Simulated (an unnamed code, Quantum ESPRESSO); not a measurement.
# BaZrO3 (Pm-3m): modes at Γ and the response to a field, part 2 of 3

Which modes does BaZrO3 (Pm-3m) have at the zone centre?

Quantum ESPRESSO 7.5; DFT LDA, scalar-relativistic, plane waves, PseudoDojo norm-conserving pseudopotentials.

So far. Step 2 (A probe with smearing): A gap of 3.1 eV opens on this mesh, so the crystal is taken as an insulator; the start stands at -4.9 GPa. Step 4 (Self-consistent run for the response): The cell stands at -0.029 GPa, close enough for phonons. The relaxed cell has a = 4.150 Å (conventional setting).

### 5. Linear response at Γ

At q = 0 one unit cell holds all displacements; symmetry groups them into irreducible representations that are solved one by one. The response to a field gives ε∞ and the Born charges, which polar modes need.

Contents of ph.in:

```
phonons
&inputph
   prefix = 'x'
   outdir = './tmp'
   fildyn = 'g.dyn'
   tr2_ph = 1.0d-18
   epsil = .true.
/
0.000000000000 0.000000000000 0.000000000000
```

Started as:

```sh
$ OMP_NUM_THREADS=1 mpirun -n 4 ph.x -nk 4 -in ph.in > ph.out
```

The log of the run:

```text
[banners, grids, parts of the stress and lines that vanish by symmetry left out]
[banner, memory and clock lines left out]
Program PHONON v.7.5

     ./tmp/x.save/

     IMPORTANT: XC functional enforced from input :
     Exchange-correlation= PW
                           (   1   4   0   0   0   0   0)
     Any further DFT definition will be discarded
     Please, verify this is what you really want

     G-vector sticks info

     Reading collected, re-writing distributed wavefunctions in ./tmp/

     Number and degeneracy of irreps per q-point
       N         xq(1)         xq(2)         xq(3)   N irreps
       1   0.000000000   0.000000000   0.000000000       5
        3   3   3   3   3

     Calculation of q =    0.0000000   0.0000000   0.0000000

     phonons

     bravais-lattice index     =            0
     lattice parameter (alat)  =       7.8417  a.u.
     unit-cell volume          =     482.2025 (a.u.)^3
     number of atoms/cell      =            5
     number of atomic types    =            3
     kinetic-energy cut-off    =      84.0000  Ry
     charge density cut-off    =     336.0000  Ry
     convergence threshold     =      1.0E-18
     beta                      =       0.7000
     number of iterations used =            4
     Exchange-correlation= PW
                           (   1   4   0   0   0   0   0)

     celldm(1)=    7.84169  celldm(2)=    0.00000  celldm(3)=    0.00000
     celldm(4)=    0.00000  celldm(5)=    0.00000  celldm(6)=    0.00000

     crystal axes: (cart. coord. in units of alat)
               a(1) = (  1.0000  0.0000  0.0000 )
               a(2) = (  0.0000  1.0000  0.0000 )
               a(3) = (  0.0000  0.0000  1.0000 )

     reciprocal axes: (cart. coord. in units 2 pi/alat)
               b(1) = (  1.0000  0.0000  0.0000 )
               b(2) = (  0.0000  1.0000  0.0000 )
               b(3) = (  0.0000  0.0000  1.0000 )

     Atoms inside the unit cell:

     Cartesian axes

     site n.  atom      mass           positions (alat units)
        1  Ba    137.3270   tau(    1) = (    0.00000    0.00000    0.00000  )
        2  Zr     91.2240   tau(    2) = (    0.50000    0.50000    0.50000  )
        3  O      15.9990   tau(    3) = (    0.00000    0.50000    0.50000  )
        4  O      15.9990   tau(    4) = (    0.50000    0.00000    0.50000  )
        5  O      15.9990   tau(    5) = (    0.50000    0.50000    0.00000  )

     Computing dynamical matrix for
                    q = (   0.0000000   0.0000000   0.0000000 )

     49 Sym.Ops. (with q -> -q+G )

     G cutoff =  523.3584  (  50181 G-vectors)     FFT grid: ( 45, 45, 45)
     number of k points=    20
                       cart. coord. in units 2pi/alat
        k(    1) = (   0.0000000   0.0000000   0.0000000), wk =   0.0092593
        k(    2) = (   0.0000000   0.0000000   0.1666667), wk =   0.0555556
        k(    3) = (   0.0000000   0.0000000   0.3333333), wk =   0.0555556
        [... further k-points left out ...]

     PseudoPot. # 1 for Ba read from file:
     ./pseudo/Ba.upf
     Pseudo is Norm-conserving + core correction, Zval = 10.0

     PseudoPot. # 2 for Zr read from file:
     ./pseudo/Zr.upf
     Pseudo is Norm-conserving + core correction, Zval = 12.0

     PseudoPot. # 3 for O  read from file:
     ./pseudo/O.upf
     Pseudo is Norm-conserving + core correction, Zval =  6.0

     Mode symmetry, O_h (m-3m)  point group:

     Electric field:
     Dielectric constant
     Born effective charges as d Force / d E

     Atomic displacements:
     There are    5 irreducible representations

     Representation     1      3 modes -  To be done

     Representation     2      3 modes -  To be done

     Representation     3      3 modes -  To be done

     Representation     4      3 modes -  To be done

     Representation     5      3 modes -  To be done

     Alpha used in Ewald sum =   2.8000

     Electric Fields Calculation

      iter #   1   av.it.:   7.7
      thresh= 1.000E-02 alpha_mix =  0.700 |ddv_scf|^2 =  3.357E-08

      [... iterations left out ...]
      iter #   9   av.it.:  14.3
      thresh= 1.875E-10 alpha_mix =  0.700 |ddv_scf|^2 =  1.454E-19

     End of electric fields calculation

          Dielectric constant in cartesian axis

          (       4.901887566       0.000000000       0.000000000 )
          (       0.000000000       4.901887566       0.000000000 )
          (       0.000000000       0.000000000       4.901887566 )

          Effective charges (d Force / dE) in cartesian axis without acoustic sum rule applied (asr)

           atom    1  Ba    Mean Z*:        2.73507
      Ex  (        2.73507        0.00000        0.00000 )
      Ey  (        0.00000        2.73507        0.00000 )
      Ez  (        0.00000        0.00000        2.73507 )
           atom    2  Zr    Mean Z*:        6.11431
      Ex  (        6.11431        0.00000        0.00000 )
      Ey  (        0.00000        6.11431        0.00000 )
      Ez  (        0.00000        0.00000        6.11431 )
           atom    3  O     Mean Z*:       -2.95306
      Ex  (       -4.80503        0.00000        0.00000 )
      Ey  (        0.00000       -2.02708        0.00000 )
      Ez  (        0.00000        0.00000       -2.02708 )
           atom    4  O     Mean Z*:       -2.95306
      Ex  (       -2.02708        0.00000        0.00000 )
      Ey  (        0.00000       -4.80503        0.00000 )
      Ez  (        0.00000        0.00000       -2.02708 )
           atom    5  O     Mean Z*:       -2.95306
      Ex  (       -2.02708        0.00000        0.00000 )
      Ey  (        0.00000       -2.02708        0.00000 )
      Ez  (        0.00000        0.00000       -4.80503 )

          Effective charges Sum: Mean:       -0.00981
             -0.00981        0.00000        0.00000
              0.00000       -0.00981        0.00000
              0.00000        0.00000       -0.00981

          Effective charges (d Force / dE) in cartesian axis with asr applied:
           atom    1  Ba    Mean Z*:        2.73704
      E*x (        2.73704        0.00000        0.00000 )
      E*y (        0.00000        2.73704        0.00000 )
      E*z (        0.00000        0.00000        2.73704 )
           atom    2  Zr    Mean Z*:        6.11627
      E*x (        6.11627        0.00000        0.00000 )
      E*y (        0.00000        6.11627        0.00000 )
      E*z (        0.00000        0.00000        6.11627 )
           atom    3  O     Mean Z*:       -2.95110
      E*x (       -4.80307        0.00000        0.00000 )
      E*y (        0.00000       -2.02512        0.00000 )
      E*z (        0.00000        0.00000       -2.02512 )
           atom    4  O     Mean Z*:       -2.95110
      E*x (       -2.02512        0.00000        0.00000 )
      E*y (        0.00000       -4.80307        0.00000 )
      E*z (        0.00000        0.00000       -2.02512 )
           atom    5  O     Mean Z*:       -2.95110
      E*x (       -2.02512        0.00000        0.00000 )
      E*y (        0.00000       -2.02512        0.00000 )
      E*z (        0.00000        0.00000       -4.80307 )

     Representation #   1 modes #   1   2   3

     Self-consistent Calculation

      iter #   1   av.it.:   7.5
      thresh= 1.000E-02 alpha_mix =  0.700 |ddv_scf|^2 =  5.703E-07

      [... iterations left out ...]
      iter #   9   av.it.:  14.2
      thresh= 1.055E-10 alpha_mix =  0.700 |ddv_scf|^2 =  1.054E-19

     End of self-consistent calculation

     Convergence has been achieved

     Representation #   2 modes #   4   5   6

     Self-consistent Calculation

      iter #   1   av.it.:   8.3
      thresh= 1.000E-02 alpha_mix =  0.700 |ddv_scf|^2 =  1.065E-06

      [... iterations left out ...]
      iter #   9   av.it.:  13.8
      thresh= 2.655E-10 alpha_mix =  0.700 |ddv_scf|^2 =  5.479E-20

     End of self-consistent calculation

     Convergence has been achieved

     Representation #   3 modes #   7   8   9

     Self-consistent Calculation

      iter #   1   av.it.:   6.6
      thresh= 1.000E-02 alpha_mix =  0.700 |ddv_scf|^2 =  2.855E-07

      [... iterations left out ...]
      iter #   9   av.it.:  13.9
      thresh= 1.351E-10 alpha_mix =  0.700 |ddv_scf|^2 =  2.767E-20

     End of self-consistent calculation

     Convergence has been achieved

     Representation #   4 modes #  10  11  12

     Self-consistent Calculation

      iter #   1   av.it.:   7.6
      thresh= 1.000E-02 alpha_mix =  0.700 |ddv_scf|^2 =  6.568E-07

      [... iterations left out ...]
      iter #   8   av.it.:  14.4
      thresh= 1.415E-09 alpha_mix =  0.700 |ddv_scf|^2 =  6.507E-19

     End of self-consistent calculation

     Convergence has been achieved

     Representation #   5 modes #  13  14  15

     Self-consistent Calculation

      iter #   1   av.it.:   7.3
      thresh= 1.000E-02 alpha_mix =  0.700 |ddv_scf|^2 =  2.265E-07

      [... iterations left out ...]
      iter #   7   av.it.:  14.9
      thresh= 2.002E-10 alpha_mix =  0.700 |ddv_scf|^2 =  8.218E-20

     End of self-consistent calculation

     Convergence has been achieved

     Number of q in the star =    1
     List of q in the star:
          1   0.000000000   0.000000000   0.000000000

          Dielectric constant in cartesian axis

          (       4.901887566       0.000000000       0.000000000 )
          (       0.000000000       4.901887566       0.000000000 )
          (       0.000000000       0.000000000       4.901887566 )

          Effective charges (d Force / dE) in cartesian axis without acoustic sum rule applied (asr)

           atom    1  Ba    Mean Z*:        2.73507
      Ex  (        2.73507        0.00000        0.00000 )
      Ey  (        0.00000        2.73507        0.00000 )
      Ez  (        0.00000        0.00000        2.73507 )
           atom    2  Zr    Mean Z*:        6.11431
      Ex  (        6.11431        0.00000        0.00000 )
      Ey  (        0.00000        6.11431        0.00000 )
      Ez  (        0.00000        0.00000        6.11431 )
           atom    3  O     Mean Z*:       -2.95306
      Ex  (       -4.80503        0.00000        0.00000 )
      Ey  (        0.00000       -2.02708        0.00000 )
      Ez  (        0.00000        0.00000       -2.02708 )
           atom    4  O     Mean Z*:       -2.95306
      Ex  (       -2.02708        0.00000        0.00000 )
      Ey  (        0.00000       -4.80503        0.00000 )
      Ez  (        0.00000        0.00000       -2.02708 )
           atom    5  O     Mean Z*:       -2.95306
      Ex  (       -2.02708        0.00000        0.00000 )
      Ey  (        0.00000       -2.02708        0.00000 )
      Ez  (        0.00000        0.00000       -4.80503 )

          Effective charges Sum: Mean:       -0.00981
             -0.00981        0.00000        0.00000
              0.00000       -0.00981        0.00000
              0.00000        0.00000       -0.00981

          Effective charges (d Force / dE) in cartesian axis with asr applied:
           atom    1  Ba    Mean Z*:        2.73704
      E*x (        2.73704        0.00000        0.00000 )
      E*y (        0.00000        2.73704        0.00000 )
      E*z (        0.00000        0.00000        2.73704 )
           atom    2  Zr    Mean Z*:        6.11627
      E*x (        6.11627        0.00000        0.00000 )
      E*y (        0.00000        6.11627        0.00000 )
      E*z (        0.00000        0.00000        6.11627 )
           atom    3  O     Mean Z*:       -2.95110
      E*x (       -4.80307        0.00000        0.00000 )
      E*y (        0.00000       -2.02512        0.00000 )
      E*z (        0.00000        0.00000       -2.02512 )
           atom    4  O     Mean Z*:       -2.95110
      E*x (       -2.02512        0.00000        0.00000 )
      E*y (        0.00000       -4.80307        0.00000 )
      E*z (        0.00000        0.00000       -2.02512 )
           atom    5  O     Mean Z*:       -2.95110
      E*x (       -2.02512        0.00000        0.00000 )
      E*y (        0.00000       -2.02512        0.00000 )
      E*z (        0.00000        0.00000       -4.80307 )

     Diagonalizing the dynamical matrix

     q = (    0.000000000   0.000000000   0.000000000 )

 **************************************************************************
     freq (    1) =       0.036916 [THz] =       1.231370 [cm-1]
     freq (    2) =       0.036916 [THz] =       1.231370 [cm-1]
     freq (    3) =       0.036916 [THz] =       1.231370 [cm-1]
     freq (    4) =       2.917753 [THz] =      97.325753 [cm-1]
     freq (    5) =       2.917753 [THz] =      97.325753 [cm-1]
     freq (    6) =       2.917753 [THz] =      97.325753 [cm-1]
     freq (    7) =       5.167009 [THz] =     172.352859 [cm-1]
     freq (    8) =       5.167009 [THz] =     172.352859 [cm-1]
     freq (    9) =       5.167009 [THz] =     172.352859 [cm-1]
     freq (   10) =       5.816449 [THz] =     194.015845 [cm-1]
     freq (   11) =       5.816449 [THz] =     194.015845 [cm-1]
     freq (   12) =       5.816449 [THz] =     194.015845 [cm-1]
     freq (   13) =      15.724859 [THz] =     524.524830 [cm-1]
     freq (   14) =      15.724859 [THz] =     524.524830 [cm-1]
     freq (   15) =      15.724859 [THz] =     524.524830 [cm-1]
 **************************************************************************

     Mode symmetry, O_h (m-3m)  point group:

     freq (   1-   3) =          1.2  [cm-1]   --> T_1u G_15  G_4- I
     freq (   4-   6) =         97.3  [cm-1]   --> T_1u G_15  G_4- I
     freq (   7-   9) =        172.4  [cm-1]   --> T_2u G_25  G_5-
     freq (  10-  12) =        194.0  [cm-1]   --> T_1u G_15  G_4- I
     freq (  13-  15) =        524.5  [cm-1]   --> T_1u G_15  G_4- I
```

Numbers from this step:

- miss of the charge sum rule: 0.009810 e
- largest acoustic frequency at the zone centre before the sum rule: 1.23 cm⁻¹
- highest optical zone-centre mode (no LO-TO term): 524.5 cm⁻¹
- lowest optical zone-centre mode: 97.33 cm⁻¹
- mean high-frequency dielectric constant: 4.902
- largest Born charge in size (third of the trace): 6.114 e

Born charge (rows field, columns displacement), before the sum rule (e), principal values of the symmetric part by kind of site:

```csv
atom,atoms with these values,low,middle,high,mean
Ba1,1,2.74,2.74,2.74,2.74
Zr2,1,6.11,6.11,6.11,6.11
O3,3,-4.80,-2.03,-2.03,-2.95
```

In full for O3:

```
-4.80  0.00  0.00
 0.00 -2.03  0.00
 0.00  0.00 -2.03
```

High-frequency dielectric tensor:

```
4.90 0.00 0.00
0.00 4.90 0.00
0.00 0.00 4.90
```

The acoustic modes at Γ come out as far as 1.2 cm⁻¹ from zero, where they should vanish, a small numerical error; the Born charges miss their sum rule by 0.0098 e, which is good.

### 6. Modes with the sum rule

A rigid shift of the crystal must cost nothing, but grids and finite bases break this; the acoustic sum rule is imposed before the matrix is diagonalised again. With Born charges the intensities follow, and the static dielectric tensor.

Contents of dynmat.in:

```
&input
   fildyn = 'g.dyn'
   asr = 'simple'
   fileig = 'dynmat.eig'
   lperm = .true.
/
```

Started as:

```sh
$ dynmat.x -in dynmat.in > dynmat.out
```

The log of the run:

```text
[banner, memory and clock lines left out]
Program DYNMAT v.7.5

     Reading Dynamical Matrix from file g.dyn
     ...Force constants read
     ...epsilon and Z* read
     A direction for q was not specified:TO-LO splitting will be absent

     Polarizability (A^3 units)
     multiply by 0.434664 for Clausius-Mossotti correction
        22.186959    0.000000    0.000000
         0.000000   22.186959    0.000000
         0.000000    0.000000   22.186959

     IR activities are in (D/A)^2/amu units

# mode   [cm-1]    [THz]      IR
    1     -0.00   -0.0000    0.0000
    2     -0.00   -0.0000    0.0000
    3      0.00    0.0000    0.0000
    4     97.31    2.9174   12.9328
    5     97.31    2.9174   12.9328
    6     97.31    2.9174   12.9328
    7    172.34    5.1666    0.0000
    8    172.34    5.1666    0.0000
    9    172.34    5.1666    0.0000
   10    194.01    5.8162   20.7006
   11    194.01    5.8162   20.7006
   12    194.01    5.8162   20.7006
   13    524.52   15.7248   22.1809
   14    524.52   15.7248   22.1809
   15    524.52   15.7248   22.1809

Electronic dielectric permittivity tensor (relative, adimensional)
         4.901888    0.000000    0.000000
         0.000000    4.901888    0.000000
         0.000000    0.000000    4.901888

 ... with zone-center polar mode contributions
        64.486474    0.000000   -0.000000
         0.000000   64.486474   -0.000000
        -0.000000   -0.000000   64.486474

[end of the log left out, with the tail of the file of modes that dynmat.x writes under the same name]
```

Numbers from this step:

| Item | Value |
| --- | --- |
| lowest optical zone-centre mode | 97.31 cm⁻¹ |
| mean static dielectric constant | 64.49 |

Unit eigenvectors of the mass-weighted matrix after the sum rule; no LO-TO term. Modes at Γ, with each element's share of the kinetic energy:

```csv
mode,frequency (cm⁻¹),symmetry,Ba %,Zr %,O %
1,0.0,acoustic,50,33,17
2,0.0,acoustic,50,33,17
3,0.0,acoustic,50,33,17
4,97.3,T1u,42,9,49
5,97.3,T1u,42,9,49
6,97.3,T1u,42,9,49
7,172.3,T2u,0,0,100
8,172.3,T2u,0,0,100
9,172.3,T2u,0,0,100
10,194.0,T1u,8,56,36
11,194.0,T1u,8,56,36
12,194.0,T1u,8,56,36
13,524.5,T1u,0,2,97
14,524.5,T1u,0,2,97
15,524.5,T1u,0,2,97
```

Displacements in mode 4 (97.3 cm⁻¹), the largest set to 1:
```
Ba1  0.00 -0.01  0.48
Zr2  0.00  0.01 -0.27
O3   0.00  0.02 -1.00
O4   0.00  0.01 -1.00
O5   0.00  0.02 -0.58
```

Displacements in mode 9 (172.3 cm⁻¹), the largest set to 1:
```
Ba1  0.00  0.00  0.00
Zr2  0.00  0.00  0.00
O3   0.00 -0.25  1.00
O4  -0.48  0.00 -1.00
O5   0.48  0.25  0.00
```

Degenerate modes summed, no LO-TO term. Lines of the infrared spectrum (strongest = 100):

```csv
position (cm⁻¹),lines merged,label,"IR intensity, relative"
97,3,T1u,58
172,3,T2u,0.0
194,3,T1u,93
525,3,T1u,100
```

Static dielectric tensor (ions relaxed, fixed cell):

```
64.49  0.00  0.00
 0.00 64.49  0.00
 0.00  0.00 64.49
```

The rule moves no optical mode by more than 0.1 cm⁻¹.

### 7. Sum rules set otherwise: a sum rule for molecules or wires on a crystal

This rule also removes rotations, which suits molecules and not a crystal; it is tried to see the harm.

Contents of dynmat.in:

```
&input
   fildyn = 'g.dyn'
   asr = 'zero-dim'
   fileig = 'dynmat.eig'
   lperm = .true.
/
```

Started as:

```sh
$ dynmat.x -in dynmat.in > dynmat.out
```

The log of the run:

```text
[banner, memory and clock lines left out]
Program DYNMAT v.7.5

     Reading Dynamical Matrix from file g.dyn
     ...Force constants read
     ...epsilon and Z* read
     Acoustic Sum Rule: || Z*(ASR) - Z*(orig)|| =    1.081503E+00
     Acoustic Sum Rule: ||dyn(ASR) - dyn(orig)||=    2.714314E-01
     A direction for q was not specified:TO-LO splitting will be absent

     Polarizability (A^3 units)
     multiply by 0.434664 for Clausius-Mossotti correction
        22.186959    0.000000    0.000000
         0.000000   22.186959    0.000000
         0.000000    0.000000   22.186959

     IR activities are in (D/A)^2/amu units

# mode   [cm-1]    [THz]      IR
    1     -0.00   -0.0000    0.0000
    2     -0.00   -0.0000    0.0000
    3     -0.00   -0.0000    0.0000
    4     -0.00   -0.0000    0.0000
    5      0.00    0.0000    0.0000
    6      0.00    0.0000    0.0000
    7     97.32    2.9176   12.9315
    8    127.30    3.8165   24.7309
    9    127.30    3.8165   24.7309
   10    194.02    5.8165   20.7019
   11    220.25    6.6028    5.9348
   12    220.25    6.6028    5.9348
   13    476.87   14.2963   22.5253
   14    476.87   14.2963   22.5253
   15    524.53   15.7249   22.1809

Electronic dielectric permittivity tensor (relative, adimensional)
         4.901888    0.000000    0.000000
         0.000000    4.901888    0.000000
         0.000000    0.000000    4.901888

 ... with zone-center polar mode contributions
        59.530953    2.472114    2.472114
         2.472114   59.530953    2.472114
         2.472114    2.472114   59.530953

[end of the log left out, with the tail of the file of modes that dynmat.x writes under the same name]
```

The run ended normally, but on settings that are not sound.

The fault: a sum rule for molecules or wires on a crystal; 3 optical modes are projected out to zero frequency, as if they were rotations, and the static dielectric tensor is spoilt.

For a crystal the rule has to be 'simple' or 'crystal'.

Zone-centre frequencies as printed; negative means imaginary. Modes:

| mode | frequency (cm⁻¹) |
| --- | --- |
| 1 | 0 |
| 2 | 0 |
| 3 | 0 |
| 4 | 0 |
| 5 | 0 |
| 6 | 0 |
| 7 | 97.32 |
| 8 | 127.3 |
| 9 | 127.3 |
| 10 | 194 |
| 11 | 220.2 |
| 12 | 220.2 |
| 13 | 476.9 |
| 14 | 476.9 |
| 15 | 524.5 |

[end of part 2 of 3]

[Host names and launcher messages were left out of these logs when they were recorded.]

[Logs are printed without paths, hosts, clocks, repeated set-up lines and the standing remarks that a program may print on its own settings, such as how far it seeks lower states.]

[Hosts, paths, dates, database ids (printed as entryN), source tags and the programs' standing remarks are cut or masked in the printed files.]
